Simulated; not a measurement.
# Be4P2O (built on the sites of a database entry of Ca4Sb2O), mode at Γ of 338.0i cm⁻¹, pattern of space group no. 8: energy from the parent against largest atomic shift, fitted and tested on a withheld row

System: Be4P2O (built on the sites of a database entry of Ca4Sb2O), mode at Γ of 338.0i cm⁻¹, pattern of space group no. 8, 4 Be, 2 P and 1 O in the cell. Cell as run: a = 6.030, b = 6.030, c = 6.030 Å, angles 145.4, 145.4, 49.7°, 7 atoms. From the study “Be4P2O (built on the sites of a database entry of Ca4Sb2O): following an unstable mode”.

Method: DFT PBEsol, scalar-relativistic, plane waves, PAW. Settings shared by all rows: cutoff 420 eV, Methfessel-Paxton occupations, smearing width 0.2 eV. Each path keeps the symmetry of its pattern, so a lower phase may lie along a pattern not tried. The starting cell was built on a prototype and not taken from a measurement, so the phase need not exist.

The table, with one value held back:

| largest atomic shift (Å) | energy from the parent (meV/atom) |
| --- | --- |
| 0 | 0.0 |
| 0.04 | -1.1 |
| 0.08 | -4.1 |
| 0.14 | -11.7 |
| 0.22 | -24.4 |
| 0.32 | ? |
| 0.45 | -17.8 |
| 0.6 | 96.5 |

Q: What energy from the parent should the row at largest atomic shift = 0.32 Å hold? Fit a suitable law to the other rows.

**Law.** Measured from the parent, where it is zero, the energy is expanded in even powers of the amplitude, as for a mode whose two signs are alike. In symbols, E = c2 u² + c4 u⁴ + c6 u⁶, with energy from the parent in meV/atom.

**Fit.** Least squares on 6 rows gives c2 = -651.023, c4 = 3074.13 and c6 = -1447.62.

| largest atomic shift (Å) | computed | fit | computed − fit |
| --- | --- | --- | --- |
| 0.04 | -1.1 | -1.03 | -0.07 |
| 0.08 | -4.1 | -4.04 | -0.06 |
| 0.14 | -11.7 | -11.59 | -0.11 |
| 0.22 | -24.4 | -24.47 | 0.07 |
| 0.45 | -17.8 | -17.79 | -0.01 |
| 0.6 | 96.5 | 96.50 | 0.00 |

The quadratic term is negative, so the parent is unstable along this mode; the fit's minimum lies at u = 0.34 Å, 36.4 meV/atom down.

**Prediction.** At largest atomic shift = 0.32 Å the law predicts -35.98 meV/atom. The computed value is -35.3 meV/atom, 0.68 above the prediction (1.9 % of it). The row lies between fitted rows, so this is an interpolation. The miss is 11 times the rms residual of the fit, 0.06.

Wall times in the study that this comes from, which may hold more runs than are used here (PBEsol, Be4P2O, 7 atoms, cutoff 420 eV), all on 8 threads of Intel Xeon Platinum 8259CL at 2.50GHz (Skylake/Cascade Lake), shared host:

| run | k-mesh | runs | wall time |
| --- | --- | --- | --- |
| SCF | 8×8×8 | 1 | 1.2 s |
| cell relaxation | 8×8×8 | 1 | 16 s |
| cell relaxation | 14×14×14 | 2 | 22 to 37 s each |
| cell relaxation | 16×16×16 | 3 | 32 s to 5.8 min each |
| DFPT phonons | 16×16×16 | 1 | 4.7 min |
| SCF | 16×16×16 | 25 | 5.7 to 27 s each |
| DFPT phonons | 14×14×14 | 1 | 6.4 min |
| cell relaxation | 10×10×10 | 1 | 23 s |
| DFPT phonons | 10×10×10 | 1 | 3.3 min |

[Hosts, paths, dates, database ids (printed as entryN), source tags and the programs' standing remarks are cut or masked in the printed files.]
